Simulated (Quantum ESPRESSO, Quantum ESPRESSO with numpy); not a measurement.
# Strain and the band edges of CsH (invented, zincblende type), part 3 of 3

Wanted: volume and shear deformation potentials of CsH (invented, zincblende type), with elastic constants from the same runs. The cell was relaxed beforehand at this level; its volume lies 15.6 % over that of the starting entry.

Quantum ESPRESSO 7.5; DFT PBE, scalar-relativistic, plane waves, GBRV ultrasoft pseudopotentials.

So far. Step 10 (Ground state of the strained cell: along z, -1 %): The run ends at a pressure of 0.07 GPa.

### Step 15. Strained cell: shear along [111], -1 %

Input file bands.in:

```
&control
  verbosity = 'high'
   calculation = 'bands'
   prefix = 'x'
   outdir = './tmp'
   pseudo_dir = './pseudo'
/
&system
  nbnd = 11
   ibrav = 0
   nat = 2
   ntyp = 2
   ecutwfc = 40.0
   ecutrho = 240.0
   occupations = 'fixed'
/
&electrons
  diago_full_acc = .true.
  diago_thr_init = 1.0d-9
   conv_thr = 1.0d-10
   mixing_beta = 0.7
   electron_maxstep = 100
/
ATOMIC_SPECIES
 Cs    132.9055  Cs.upf
 H       1.0080  H.upf
CELL_PARAMETERS angstrom
    -0.069947943    3.462423188    3.462423188
     3.462423188   -0.069947943    3.462423188
     3.462423188    3.462423188   -0.069947943
ATOMIC_POSITIONS crystal
 Cs    -0.001956745  -0.001956745  -0.001956745
 H      0.251956745   0.251956745   0.251956745
K_POINTS crystal
 6
   0.000000000  0.500000000  0.500000000 1
   0.500000000  0.000000000  0.500000000 1
   0.500000000  0.500000000  0.000000000 1
  -0.250000000  0.500000000  0.250000000 1
   0.500000000 -0.250000000  0.250000000 1
  -0.250000000  0.250000000  0.500000000 1
```

Run with:

```
$ OMP_NUM_THREADS=1 mpirun -n 4 pw.x -nk 4 -in bands.in > bands.out
```

Log:

```text
[banner, memory and clock lines left out]
Program PWSCF v.7.5

     Atomic positions and unit cell read from directory:
     ./tmp/x.save/

     Message from routine setup:
     using ibrav=0 with symmetry is DISCOURAGED, use correct ibrav instead

     G-vector sticks info

     bravais-lattice index     =            0
     lattice parameter (alat)  =       9.2542  a.u.
     unit-cell volume          =     577.2053 (a.u.)^3
     number of atoms/cell      =            2
     number of atomic types    =            2
     number of electrons       =        10.00
[...]
9.0192   9.1368   9.4083

          k = 0.0071 0.0071 0.7002 (  2462 PWs)   bands (ev):

   -19.6672  -6.7580  -6.5097  -6.4943   1.3916   4.3042   5.7606   8.8636
     9.0192   9.1368   9.4083

          k = 0.6967-0.3431 0.0035 (  2456 PWs)   bands (ev):

   -19.6672  -6.6634  -6.6027  -6.5076   1.4294   4.9701   5.6905   6.5582
     9.1899   9.3302   9.3959

     [... levels at further points cut ...]
          k = 0.6967 0.0035-0.3431 (  2456 PWs)   bands (ev):

   -19.6672  -6.6634  -6.6027  -6.5076   1.4294   4.9701   5.6905   6.5582
     9.1899   9.3302   9.3959

     XML data file, pseudopotentials, collected wavefunctions
```

Elapsed: 2.4 s, on 4 MPI ranks of Arm Neoverse V1, shared host; peak memory 0.24 GiB.

From the highest filled level of the list; bands 1 to 5 are filled. Levels at the listed points:

```
   k1     k2    k3  band 3 (eV)  band 4 (eV)  band 5 (eV)  band 6 (eV)  band 7 (eV)  band 8 (eV)
    0    0.5   0.5       -7.939       -7.924      -0.0378        2.875        4.331        7.434
  0.5      0   0.5       -7.939       -7.924      -0.0378        2.875        4.331        7.434
  0.5    0.5     0       -7.939       -7.924      -0.0378        2.875        4.331        7.434
-0.25    0.5  0.25       -8.032       -7.937            0        3.541        4.261        5.129
  0.5  -0.25  0.25       -8.032       -7.937            0        3.541        4.261        5.129
-0.25   0.25   0.5       -8.032       -7.937            0        3.541        4.261        5.129
```

### Step 16. Deformation potentials

Levels of different cells share no zero. Differences between bands need none; single edges are taken against the potential at the nuclei and a deep semicore band.

This step: DFT PBE, scalar-relativistic, plane waves, GBRV ultrasoft pseudopotentials (Quantum ESPRESSO with numpy post-processing).

This step gave:

```
bulk modulus                            : 6.5 GPa
conduction volume potential             : 1.818 eV, from the deepest semicore band
valence volume potential                : 1.22 eV, from the deepest semicore band
C11                                     : 7.3 GPa
C12                                     : 6 GPa
C44                                     : 3 GPa
Ξu of the X valleys                     : -1.19 eV, Herring-Vogt Xi_u of that conduction valley
effective acoustic potentials           : 2.07 eV, electrons, as the scattering model takes them: the volume part, with a shear part where a uniaxial potential or b and d were obtained; below cubic symmetry the r.m.s. over the strain directions that were run, each counted once
volume deformation potential of the gap : 0.598 eV, dE_gap/dlnV
pressure coefficient of the gap         : -92.5 meV/GPa
```

Central differences at +-0.01; hydro per unit volume strain; trig: xy = yz = xz; mean over a degenerate set; potential at the nuclei: smooth potential under a Gaussian of 0.2 Å, mean over atoms; neither reference gives absolute potentials. Deformation, by row:

```
strain        band  point  kx (Å⁻¹)  ky (Å⁻¹)  kz (Å⁻¹)  dE/d(strain), from the electrostatic potential at the nuclei (eV)  the same from the deepest semicore band (eV)  lowest branch less the mean (eV)  highest branch less the mean (eV)
 hydro  conduction      X    -0.898         0         0                                                              1.561                                         1.818                                 -                                  -
 hydro     valence      W    -0.898    -0.449         0                                                              0.963                                          1.22                                 -                                  -
    zz  conduction      X    -0.898         0         0                                                              1.958                                         2.215                                 -                                  -
    zz  conduction      X         0         0    -0.898                                                              0.768                                         1.025                                 -                                  -
    zz     valence      W    -0.898    -0.449         0                                                              1.064                                         1.321                                 -                                  -
    zz     valence      W    -0.898         0    -0.449                                                              0.764                                         1.021                                 -                                  -
  trig  conduction      X    -0.898         0         0                                                             -0.017                                        -0.016                                 -                                  -
  trig     valence      W    -0.898    -0.449         0                                                              0.003                                         0.003                                 -                                  -
```

One per cent more volume, by uniform scaling, moves the gap of 2.87 eV by +6 meV.

### Step 17. Results

| Item | Value |
| --- | --- |
| bulk modulus | 6.5 GPa |
| conduction volume potential | 1.818 eV, from the deepest semicore band |
| valence volume potential | 1.22 eV, from the deepest semicore band |
| C11 | 7.3 GPa |
| C12 | 6 GPa |
| C44 | 3 GPa |
| Ξu of the X valleys | -1.19 eV, Herring-Vogt Xi_u of that conduction valley |
| effective acoustic potentials | 2.07 eV, electrons, as the scattering model takes them: the volume part, with a shear part where a uniaxial potential or b and d were obtained; below cubic symmetry the r.m.s. over the strain directions that were run, each counted once |
| volume deformation potential of the gap | 0.598 eV, dE_gap/dlnV |
| pressure coefficient of the gap | -92.5 meV/GPa |

What this shows: The gap changes by 0.60 eV per unit of uniform volume strain, and by -92 meV per GPa of hydrostatic pressure. Uniform shrinking of the cell narrows the gap. A stretch along a cube axis splits the equivalent conduction valleys, which repopulates them and changes the conductivity mass. Differences between bands need no reference. Shifts of a single edge depend on the reference, and neither one used here is absolute. Spin–orbit coupling is left out, which can shift and split bands of the heavier elements. The structure was built on a prototype and is not known to exist; its stability against other structures was not tested.

[Launcher and loader lines and one remark on files are left out of these logs.]

[Logs are printed without paths, hosts, clocks, repeated set-up lines and the standing remarks that a program may print on its own settings, such as how far it seeks lower states.]

[Hosts, paths, dates, database ids (printed as entryN), source tags and the programs' standing remarks are cut or masked in the printed files.]
